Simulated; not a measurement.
# Simulated STM of W(210), part 2 of 3

What would an STM show on W(210) at several biases?

Plane-wave DFT, PBE, built-in PAW (the session's first sound run).

So far, work function, upper face (eV): step 2 (relaxing the slab) 4.31.

## (3) Images and spectra

This step: plane-wave DFT, PBE, built-in PAW; Tersoff-Hamann images.

In the Tersoff-Hamann model the current follows the density of the states between the Fermi level and the bias, at the tip's place. That density is a faint tail, so the mesh is dense, empty bands are added and converged tightly, and narrow windows give the spectrum.

The input, input.yaml:

```yaml
crystal:
  lattice:
    - [3.16, 0.0, 0.0]
    - [0.0, 7.06597481, 0.0]
    - [0.0, 0.0, 25.4791697707]
  atoms:
    - { symbol: W, position: [0.5, 0.1, 0.3336058465] }
    - { symbol: W, position: [0.0, 0.8, 0.3613382054] }
    - { symbol: W, position: [0.5, 0.5, 0.3890705643] }
    - { symbol: W, position: [0.0, 0.2, 0.4168029233] }
    - { symbol: W, position: [0.5, 0.8983590041, 0.4434569875] }
    - { symbol: W, position: [0.0, 0.597590868, 0.4715535954] }
    - { symbol: W, position: [0.5, 0.2978702819, 0.5005024298] }
    - { symbol: W, position: [0.0, -0.0009566705, 0.5291146297] }
    - { symbol: W, position: [0.5, 0.6997767829, 0.5550578359] }
    - { symbol: W, position: [0.0, 0.3964032949, 0.5851073357] }
    - { symbol: W, position: [0.5, 0.0935987634, 0.61256581] }
    - { symbol: W, position: [0.0, 0.7912316616, 0.6381860737] }
    - { symbol: W, position: [0.5, 0.5067712586, 0.6611845548] }
kpoints:
  mp_grid: { grid: [20, 10, 1] }
hamiltonian:
  xc: pbe
scf:
  occupations: { method: fermi_dirac, width: 0.05 }
  convergence: { dr2_threshold: 1.0e-09 }
  n_extra_bands: 26
efield:
  axis: 3
  dipole_correction: true
  ramp_position: 0.97
  ramp_width: 0.06
output:
  band_densities:
    - { e_range: [-0.1, 0] }
    - { e_range: [-0.5, 0] }
    - { e_range: [-1.0, 0] }
    - { e_range: [0, 0.1] }
    - { e_range: [0, 0.5] }
    - { e_range: [0, 1.0] }
    - { e_range: [-2.0, -1.8] }
    - { e_range: [-1.8, -1.6] }
    - { e_range: [-1.6, -1.4] }
    - { e_range: [-1.4, -1.2] }
    - { e_range: [-1.2, -1.0] }
    - { e_range: [-1.0, -0.8] }
    - { e_range: [-0.8, -0.6] }
    - { e_range: [-0.6, -0.4] }
    - { e_range: [-0.4, -0.2] }
    - { e_range: [-0.2, 0.0] }
    - { e_range: [0.0, 0.2] }
    - { e_range: [0.2, 0.4] }
    - { e_range: [0.4, 0.6] }
    - { e_range: [0.6, 0.8] }
    - { e_range: [0.8, 1.0] }
    - { e_range: [1.0, 1.2] }
    - { e_range: [1.2, 1.4] }
    - { e_range: [1.4, 1.6] }
    - { e_range: [1.6, 1.8] }
    - { e_range: [1.8, 2.0] }
  band_residual_tolerance: 0.0001
  dos: { projected: true, e_range: [-5, 4] }
  write_potential: true
  write_density: true
  volumetric_format: npy
```

Run with:

```
$ dft run input.yaml --threads 4 --pin off --max-ram 6144MiB --backend cpu --events-out ev --progress --plain --runs-dir out
```

Numbers of over 12 decimals in the logs are rounded to 6 here.

The program printed:

```text
[...]
Crystal: 13 atoms, lattice volume = 568.911 Å³
Basis set: ecut = 420 eV, 11109 PW (Γ)
Bands: 117, of which v1, the nominal top of the filled ones, is band 91 counted from 1 (90 counted from 0)
Symmetry: 2 space group operations
[...]
k-points: 66 of 200 (time reversal used)
[...]
SCF iter   1: F=—  HF=-134992.193571 eV  |F-HF|=—  |Δ(HF+E_count)|=         —  Δρ=6.39e-3  dr2=2.32e0  ethr=1.77e-3  p=-0.008 e·Å  D=-2.61e-3 V/Å  ΔV_dip=0.07 eV  dr2_dipole=1.29e-3  V_vac-E_F(+/−)=4.53/4.46 eV  ⟨swp⟩=9.0  Hψ=36086  notcnv=0  defer=255
[...]
SCF iter  11: F=-134992.093943 eV  HF=-134992.093943 eV  |F-HF|=1.75e-10  |Δ(HF+E_count)|=   2.44e-9  Δρ=2.11e-7  dr2=4.34e-10  ethr=1.00e-12  p=-0.005 e·Å  D=-1.49e-3 V/Å  ΔV_dip=0.04 eV  dr2_dipole=1.04e-11  V_vac-E_F(+/−)=4.30/4.26 eV  ⟨swp⟩=18.4  Hψ=31140  notcnv=0
SCF 1 converged in 11 iterations: F = -134992.093943 eV  dr2 = 4.34e-10
[...]
NSCF: frozen V_eff on 26 k-points
efield: sawtooth ramp at fractional position 0.9700 (kept from the solve that this one continues, or follows in the run), width 0.0600; the density the first Hamiltonian is built on has a dipole p = -0.005 e·Å; the dipole correction subtracts the counter field D = -1.49e-3 V/Å, which shifts the + side's vacuum level by +0.04 eV against the − side's; the planar-averaged density in the ramp window peaks in size at 1.7e-6 e/Å³
WARN: The output density's exchange-correlation potential varies sharply where the density is thin. Do not read a vacuum level from v_tot or v_xc, or from such a field of the output density. On a cell that repeats whose density bears no net charge and no dipole along the vacuum's axis use v_es (v_loc + v_h of the components); under efield.dipole_correction with no amplitude use v_es + v_field, which holds any externa [...]
SCF converged after 11 iterations
Free energy (F): -134992.093943 eV
[...]
Internal energy: -134992.013342 eV  (E = F + TS)
E sigma→0 (E₀):  -134992.053643 eV
Entropy (-TS):   -0.080601 eV (-6.200 meV/atom)
Fermi energy:    5.512669 eV
Dipole field:    D = -0.001483 V/Å  (p = -0.004662 e·Å, saw-weighted, corrected)
Work function:   Φ+ = 4.3014 eV   Φ− = 4.2636 eV
[...]
--- Band table (eV; the first three rows and the last of 66) ---
  k-point 0: bands = [... 87 lower, 4.8999, 4.9078, 4.9768, 5.0863, 5.2889, 5.4727, 5.7394, 5.7621, ... 22 higher]
  k-point 1: bands = [... 87 lower, 4.8553, 4.9424, 5.0450, 5.0936, 5.3664, 5.5495, 5.7445, 5.7837, ... 22 higher]
  k-point 2: bands = [... 87 lower, 4.8688, 5.0223, 5.0887, 5.1610, 5.5614, 5.6944, 5.7424, 5.8866, ... 22 higher]
  k-point 65: bands = [... 87 lower, 5.3719, 5.4310, 5.5017, 5.7023, 6.0237, 6.2170, 6.2245, 6.5127, ... 22 higher]
--- Band densities, each state counted as filled ---
  window                                       electrons  max residual (eV)  cut levels
  e_range: [-0.1, 0]                            0.850000             4.5e-6           0
  e_range: [-0.5, 0]                            5.390000             4.5e-6           0
  e_range: [-1, 0]                             10.220000             4.5e-6           0
  e_range: [0, 0.1]                             1.080000             1.9e-5           0
  e_range: [0, 0.5]                             5.350000             4.5e-5           0
  e_range: [0, 1]                              12.390000             5.0e-5           0
  e_range: [-2, -1.8]                           3.530000             2.0e-6           0
  e_range: [-1.8, -1.6]                         2.960000             1.9e-6           0
  e_range: [-1.6, -1.4]                         3.250000             1.9e-6           0
  e_range: [-1.4, -1.2]                         2.330000             1.8e-6           0
  e_range: [-1.2, -1]                           2.360000             2.1e-6           0
  e_range: [-1, -0.8]                           2.050000             1.8e-6           0
  e_range: [-0.8, -0.6]                         1.980000             2.0e-6           0
  e_range: [-0.6, -0.4]                         1.950000             2.5e-6           0
  e_range: [-0.4, -0.2]                         2.420000             2.6e-6           0
  e_range: [-0.2, 0]                            1.820000             4.5e-6           0
  e_range: [0, 0.2]                             2.130000             3.2e-5           0
  e_range: [0.2, 0.4]                           2.290000             3.6e-5           0
  e_range: [0.4, 0.6]                           2.340000             5.0e-5           0
  e_range: [0.6, 0.8]                           2.720000             3.8e-5           0
  e_range: [0.8, 1]                             2.910000             4.7e-5           0
  e_range: [1, 1.2]                             2.460000             4.8e-5           0
  e_range: [1.2, 1.4]                           2.950000             3.4e-5           0
  e_range: [1.4, 1.6]                           2.800000             3.2e-5           0
  e_range: [1.6, 1.8]                           3.420000             3.2e-5           0
  e_range: [1.8, 2]                             3.290000             3.2e-5           0
```

Elapsed: 9.9 min, on 4 threads of Arm Neoverse N1, shared host; peak memory 4.6 GiB; 38 min of CPU time.

This step gave:

```
energy at zero smearing        : -134992.0536 eV
work function, upper face      : 4.301 eV
work function, lower face      : 4.264 eV
dipole along the normal        : -0.004662 e·Å
decay constant at -0.1 V       : 1.099 Å⁻¹
decay constant at -0.5 V       : 1.125 Å⁻¹
decay constant at -1 V         : 1.140 Å⁻¹
decay constant at +0.1 V       : 1.063 Å⁻¹
decay constant at +0.5 V       : 1.068 Å⁻¹
decay constant at +1 V         : 1.004 Å⁻¹
step between the vacuum levels : 0.03778 eV
```

Tip height over the top atom over a1 and a2. Constant current at the density 5.870e-05 e/Å^3, sample bias +0.1 V.

Ten even steps from '0' (2.21 Å) to '9' (3.37 Å):
```
000111111111111111111100
111112222222222222221111
333333333333333333333333
444444444444444444444444
555555666666666666655555
777777777777777777777777
888888888888888888888888
888888889999999998888888
999999999999999999999999
999999999999999999999999
999999999999999999999999
999999999999999999999999
999999999999999999999999
888888888888888888888888
777778888888888888887777
666667777777777777776666
555555556666666665555555
444444444444444444444444
222233333333333333333222
111111222222222222211111
000001111111111111110000
000000001111111110000000
000000000011111000000000
000000000111111100000000
```
Columns: a1 from 0 to 0.958; rows upwards: a2 from 0 to 0.958.

Tip height over the top atom over a1 and a2. Constant current at the density 1.240e-05 e/Å^3, sample bias +0.5 V.

Ten even steps from '_' (3.90 Å) to '@' (4.77 Å):
```
................................................
::::::--------------------------------------::::
================================================
++++++++++++++++++++++++++++++++++++++++++++++++
**************######################************
##############%%%%%%%%%%%%%%%%%%%%%%############
%%%%%%%%%%%%%%%%%%%%%%%%%%%%%%%%%%%%%%%%%%%%%%%%
@@@@@@@@@@@@@@@@@@@@@@@@@@@@@@@@@@@@@@@@@@@@@@@@
@@@@@@@@@@@@@@@@@@@@@@@@@@@@@@@@@@@@@@@@@@@@@@@@
@@@@@@@@@@@@@@@@@@@@@@@@@@@@@@@@@@@@@@@@@@@@@@@@
@@@@@@@@@@@@@@@@@@@@@@@@@@@@@@@@@@@@@@@@@@@@@@@@
@@@@@@@@@@@@@@@@@@@@@@@@@@@@@@@@@@@@@@@@@@@@@@@@
@@@@@@@@@@@@@@@@@@@@@@@@@@@@@@@@@@@@@@@@@@@@@@@@
%%%%%%%%%%%%%%%%%%%%%%%%%%%%%%%%%%%%%%%%%%%%%%%%
%%%%%%%%%%%%%%%%%%%%%%%%%%%%%%%%%%%%%%%%%%%%%%%%
################################################
++++++++++++++++++++++++++++++++++++++++++++++++
================================================
------------------------------------------------
::::::::::::::::::::::::::::::::::::::::::::::::
__________..............................________
________________________________________________
________________________________________________
________________________________________________
```
Columns: a1 from 0 to 0.958; rows upwards: a2 from 0 to 0.958.

Tip height over the top atom over a1 and a2. Constant current at the density 5.607e-05 e/Å^3, sample bias +1 V.

Values in Å, 12 rows by 16 columns, each cell a mean:
```
3.85 3.85 3.85 3.85 3.85 3.85 3.85 3.85 3.85 3.85 3.85 3.85 3.85 3.85 3.85 3.85
4.11 4.11 4.11 4.11 4.11 4.11 4.11 4.11 4.11 4.11 4.11 4.11 4.11 4.11 4.11 4.11
4.36 4.36 4.36 4.37 4.37 4.37 4.37 4.37 4.37 4.37 4.37 4.37 4.37 4.36 4.36 4.36
4.57 4.57 4.57 4.57 4.58 4.58 4.58 4.58 4.58 4.58 4.58 4.58 4.58 4.57 4.57 4.57
4.72 4.72 4.72 4.72 4.72 4.72 4.72 4.72 4.73 4.72 4.72 4.72 4.72 4.72 4.72 4.72
4.79 4.79 4.79 4.79 4.79 4.79 4.80 4.80 4.80 4.80 4.80 4.79 4.79 4.79 4.79 4.79
4.78 4.78 4.79 4.79 4.79 4.79 4.79 4.79 4.79 4.79 4.79 4.79 4.79 4.79 4.78 4.78
4.70 4.70 4.70 4.70 4.70 4.71 4.71 4.71 4.71 4.71 4.71 4.71 4.70 4.70 4.70 4.70
4.53 4.53 4.53 4.53 4.53 4.54 4.54 4.54 4.54 4.54 4.54 4.53 4.53 4.53 4.53 4.53
4.26 4.26 4.27 4.27 4.27 4.28 4.28 4.28 4.28 4.28 4.28 4.28 4.27 4.27 4.27 4.26
3.95 3.95 3.95 3.95 3.96 3.96 3.97 3.97 3.97 3.97 3.97 3.96 3.96 3.95 3.95 3.95
3.75 3.75 3.75 3.76 3.76 3.76 3.76 3.77 3.77 3.77 3.76 3.76 3.76 3.76 3.75 3.75
```
Columns: a1 from 0 to 0.958; rows upwards: a2 from 0 to 0.958.

Tip height over the top atom over a1 and a2. Constant current at the density 4.665e-05 e/Å^3, sample bias -0.1 V.

Values in Å, 12 rows by 16 columns, each cell a mean:
```
2.16 2.18 2.22 2.27 2.32 2.35 2.38 2.40 2.40 2.39 2.37 2.34 2.30 2.25 2.20 2.17
2.51 2.52 2.54 2.56 2.59 2.61 2.63 2.64 2.64 2.64 2.62 2.61 2.58 2.56 2.53 2.52
2.89 2.89 2.90 2.90 2.91 2.92 2.93 2.93 2.93 2.93 2.92 2.92 2.91 2.90 2.89 2.89
3.15 3.15 3.15 3.16 3.16 3.16 3.17 3.17 3.17 3.17 3.16 3.16 3.16 3.16 3.15 3.15
3.30 3.30 3.30 3.30 3.31 3.31 3.31 3.31 3.31 3.31 3.31 3.31 3.31 3.30 3.30 3.30
3.35 3.35 3.35 3.35 3.35 3.35 3.35 3.35 3.35 3.35 3.35 3.35 3.35 3.35 3.35 3.35
3.30 3.30 3.30 3.29 3.29 3.29 3.29 3.29 3.29 3.29 3.29 3.29 3.29 3.29 3.30 3.30
3.14 3.14 3.14 3.14 3.14 3.13 3.13 3.13 3.13 3.13 3.13 3.13 3.14 3.14 3.14 3.14
2.88 2.89 2.89 2.89 2.89 2.89 2.89 2.89 2.89 2.89 2.89 2.89 2.89 2.89 2.89 2.89
2.55 2.55 2.57 2.58 2.60 2.61 2.63 2.63 2.63 2.63 2.62 2.61 2.59 2.58 2.56 2.55
2.22 2.24 2.27 2.30 2.34 2.37 2.40 2.41 2.42 2.41 2.39 2.37 2.33 2.29 2.25 2.23
2.07 2.08 2.13 2.17 2.23 2.26 2.30 2.32 2.32 2.31 2.29 2.26 2.21 2.16 2.11 2.08
```
Columns: a1 from 0 to 0.958; rows upwards: a2 from 0 to 0.958.

Density over a1 and a2. Constant height 4.5 Å over the top atom, sample bias -0.5 V.

Ten even steps from '0' (0.38 × 1e-5 e/Å³) to '9' (1.62 × 1e-5 e/Å³):
```
000000000000000000000000
000000000000000000000000
111111111111111111111111
222222222222222222222222
333333333333333333333333
555554444444444444445555
666666666666666666666666
777777777777777777777777
888888888888888888888888
999999999998889999999999
999999999999999999999999
999999999988888999999999
998888888888888888888889
777777777777777777777777
666666666555555566666666
555544444444444444444555
333333333333333333333333
222222222222222222222222
111111111111111111111111
000000000000000000000000
000000000000000000000000
000000000000000000000000
000000000000000000000000
000000000000000000000000
```
Columns: a1 from 0 to 0.958; rows upwards: a2 from 0 to 0.958.

The local density of states 4 A over the top atom by energy, zero at the Fermi level; values in e/(Å³ eV):

| energy (eV) | mean over the cell | over W (atom 13) |
| --- | --- | --- |
| -1.90 | 9.0e-6 | 1.3e-5 |
| -1.70 | 8.0e-6 | 1.2e-5 |
| -1.50 | 1.3e-5 | 2.0e-5 |
| -1.30 | 1.5e-5 | 2.3e-5 |
| -1.10 | 1.8e-5 | 2.8e-5 |
| -0.90 | 3.4e-5 | 4.5e-5 |
| -0.70 | 4.5e-5 | 5.8e-5 |
| -0.50 | 4.3e-5 | 6.0e-5 |
| -0.30 | 5.5e-5 | 8.5e-5 |
| -0.10 | 5.6e-5 | 1.1e-4 |
| -0.05 | 5.4e-5 | 1.1e-4 |
| 0.05 | 7.3e-5 | 1.4e-4 |
| 0.10 | 7.1e-5 | 1.3e-4 |
| 0.30 | 6.6e-5 | 1.2e-4 |
| 0.50 | 1.2e-4 | 2.3e-4 |
| 0.70 | 2.1e-4 | 4.4e-4 |
| 0.90 | 3.1e-4 | 6.6e-4 |
| 1.10 | 1.7e-4 | 3.6e-4 |
| 1.30 | 1.8e-4 | 3.7e-4 |
| 1.50 | 1.7e-4 | 3.7e-4 |
| 1.70 | 1.7e-4 | 4.0e-4 |
| 1.90 | 1.8e-4 | 4.4e-4 |

States from 0 to 1 eV. The planar mean of the window's density by height over the top atom:

| height over the top atom (Å) | planar mean of the window's density (e/Å³) |
| --- | --- |
| 1.50 | 0.0162 |
| 1.75 | 0.0109 |
| 2.00 | 0.00707 |
| 2.25 | 0.00452 |
| 2.50 | 0.00285 |
| 2.75 | 0.00179 |
| 3.00 | 0.00111 |
| 3.25 | 6.8e-4 |
| 3.50 | 4.2e-4 |
| 3.75 | 2.6e-4 |
| 4.00 | 1.5e-4 |
| 4.25 | 9.3e-5 |
| 4.50 | 5.6e-5 |
| 4.75 | 3.4e-5 |
| 5.00 | 2.0e-5 |
| 5.25 | 1.2e-5 |
| 5.50 | 7.1e-6 |
| 5.75 | 4.2e-6 |
| 6.00 | 2.5e-6 |
| 6.25 | 1.5e-6 |
| 6.50 | 9.0e-7 |
| 6.75 | 5.4e-7 |
| 7.00 | 3.2e-7 |

Projected DOS per atom over height of the atomic layer and energy from the Fermi level. Layers: W W W W W W W W W W W W W from below.

Values in states/eV, 22 rows by 13 columns, each cell a mean:
```
0.91 1.39 1.38 1.64 1.54 1.46 1.64 1.29 1.62 1.69 1.32 1.33 0.98
0.92 1.42 0.91 1.29 1.42 1.10 1.12 1.08 1.39 1.32 1.01 1.33 0.96
1.09 1.20 1.01 1.15 1.17 1.18 1.13 1.20 1.23 1.16 1.08 1.10 1.14
1.32 1.07 1.24 1.15 1.27 1.24 1.24 1.19 1.16 1.16 1.15 1.01 1.31
1.60 1.09 1.03 1.00 1.08 0.98 1.02 1.01 1.02 0.94 1.01 1.05 1.28
1.53 1.11 0.95 0.77 0.86 0.70 0.74 0.74 0.86 0.76 0.88 1.15 1.45
1.82 1.18 0.89 0.72 0.72 0.63 0.70 0.64 0.77 0.68 1.06 1.13 1.54
1.60 0.88 1.02 0.53 0.58 0.43 0.73 0.44 0.61 0.50 1.04 0.78 1.21
1.59 0.90 0.87 0.38 0.33 0.37 0.41 0.39 0.38 0.39 0.95 0.81 1.19
1.75 0.95 1.01 0.57 0.36 0.54 0.39 0.51 0.39 0.52 1.02 0.84 1.52
1.46 0.82 0.98 0.46 0.37 0.47 0.46 0.50 0.37 0.46 1.08 0.81 1.25
1.38 1.13 1.05 0.53 0.56 0.64 0.63 0.70 0.56 0.50 1.08 1.04 1.19
1.43 1.34 1.34 0.84 0.77 0.91 1.05 0.90 0.79 0.81 1.38 1.30 1.28
1.62 1.46 1.56 1.11 1.12 1.13 1.27 1.11 1.03 1.00 1.55 1.31 1.39
1.25 1.43 1.24 1.22 1.22 1.05 1.07 1.10 1.08 1.17 1.22 1.33 1.27
1.37 1.66 1.28 1.45 1.39 1.14 1.24 1.09 1.22 1.32 1.28 1.60 1.42
0.86 1.21 1.39 1.53 1.36 1.70 1.59 1.73 1.47 1.68 1.32 1.40 1.18
0.68 0.79 0.77 1.25 1.34 1.35 1.15 1.37 1.39 1.26 0.76 0.85 0.83
0.69 0.58 0.56 1.00 0.68 0.69 0.65 0.68 0.67 1.07 0.56 0.64 0.84
0.70 0.81 0.77 0.82 0.88 0.74 0.78 0.72 0.81 0.85 0.71 0.79 0.79
0.53 0.77 0.94 1.05 1.04 0.96 0.91 0.93 1.01 1.03 0.91 0.89 0.70
0.51 0.72 0.78 1.09 1.28 0.97 1.05 0.96 1.30 1.07 0.77 0.80 0.60
```
Columns: height of the atomic layer (Å) from 8.5 to 16.8 (not evenly spaced); rows upwards: energy from the Fermi level (eV) from -4.97 to 3.01.

Band density in the cb plane at fractional x = 0.500, with atoms of W within 0.2 Å of it.

Ten steps, logarithmic in the rise over the least value, from '0' (0.00 × 1e-2 Å⁻³) to '9' (2.51 × 1e-2 Å⁻³), each cell a mean:
```
11234556654445565555542245556665432100000000
01234444443346656654443333455666532100000000
01123445544345556543345543345666542110000000
00123455655433455332335654445666543210000000
00123456665433444333456665444555543211000000
00112456666543333444576666444554443321000000
00012345666655423445556665445665454321000000
00012345656788632344446754456888665431100000
00012345667899741344445543457888876432100000
00012346788788632334445443357877876432100000
00012356798775434544555443346678765421000000
00012356787665456776765554445677764321000000
00112456777655556776765555556677654311000000
00123467776555555676776555566776543210000000
01234578875444555576776545667876543210000000
11345788876433444555554345778987542110000000
12356888887533344444432368889986532100000000
12356788887543344444431479987776432100000000
12345679876543465445432479987565432100000000
```
Columns run along c (16.0 Å, from fractional 0.23 to 0.86 of the cell), rows up along b (7.1 Å). Atoms in or near the plane, at fractional coordinates: W at (0.33, 0.10), W at (0.39, 0.50), W at (0.44, 0.90), W at (0.50, 0.30), W at (0.56, 0.70), W at (0.61, 0.09), W at (0.66, 0.51).

Band density in the cb plane at fractional x = 0.500, with atoms of W within 0.2 Å of it.

Ten steps, logarithmic in the rise over the least value, from '0' (0.00 Å⁻³) to '9' (0.13 Å⁻³), each cell a mean:
```
12345567875434666654332245566776543110000000
11234556654346666654333323456666543210000000
01233445543356666543344433445565543210000000
01123445554445456433346645444555443210000000
00123445655444344433456666533455443211000000
00123456666543333344577666434565544321000000
00113456676655432344566664345776554321000000
00112456777777532234445654346898765431100000
00112356777888742333344443357888875431100000
00112346788788643344444433357888875431100000
00112345788787534555544433356789865321000000
00123455677665445676655444445678764321000000
01123456666555555776765555455666653211000000
01234577765544555676775555556665543210000000
11245789876434455566765445666765432110000000
12345799986433344455554347878876432110000000
12356789987533344444433368878876532100000000
12356899986433444433332468888776532100000000
12346789986434554444322367887776542110000000
```
Columns run along c (16.0 Å, from fractional 0.23 to 0.86 of the cell), rows up along b (7.1 Å). Atoms in or near the plane, at fractional coordinates: W at (0.33, 0.10), W at (0.39, 0.50), W at (0.44, 0.90), W at (0.50, 0.30), W at (0.56, 0.70), W at (0.61, 0.09), W at (0.66, 0.51).

(Part 2 of 3 ends here.)

[Logs are printed without paths, hosts, clocks, repeated set-up lines and the standing remarks that a program may print on its own settings, such as how far it seeks lower states.]

[Hosts, paths, dates, database ids (printed as entryN), source tags and the programs' standing remarks are cut or masked in the printed files.]
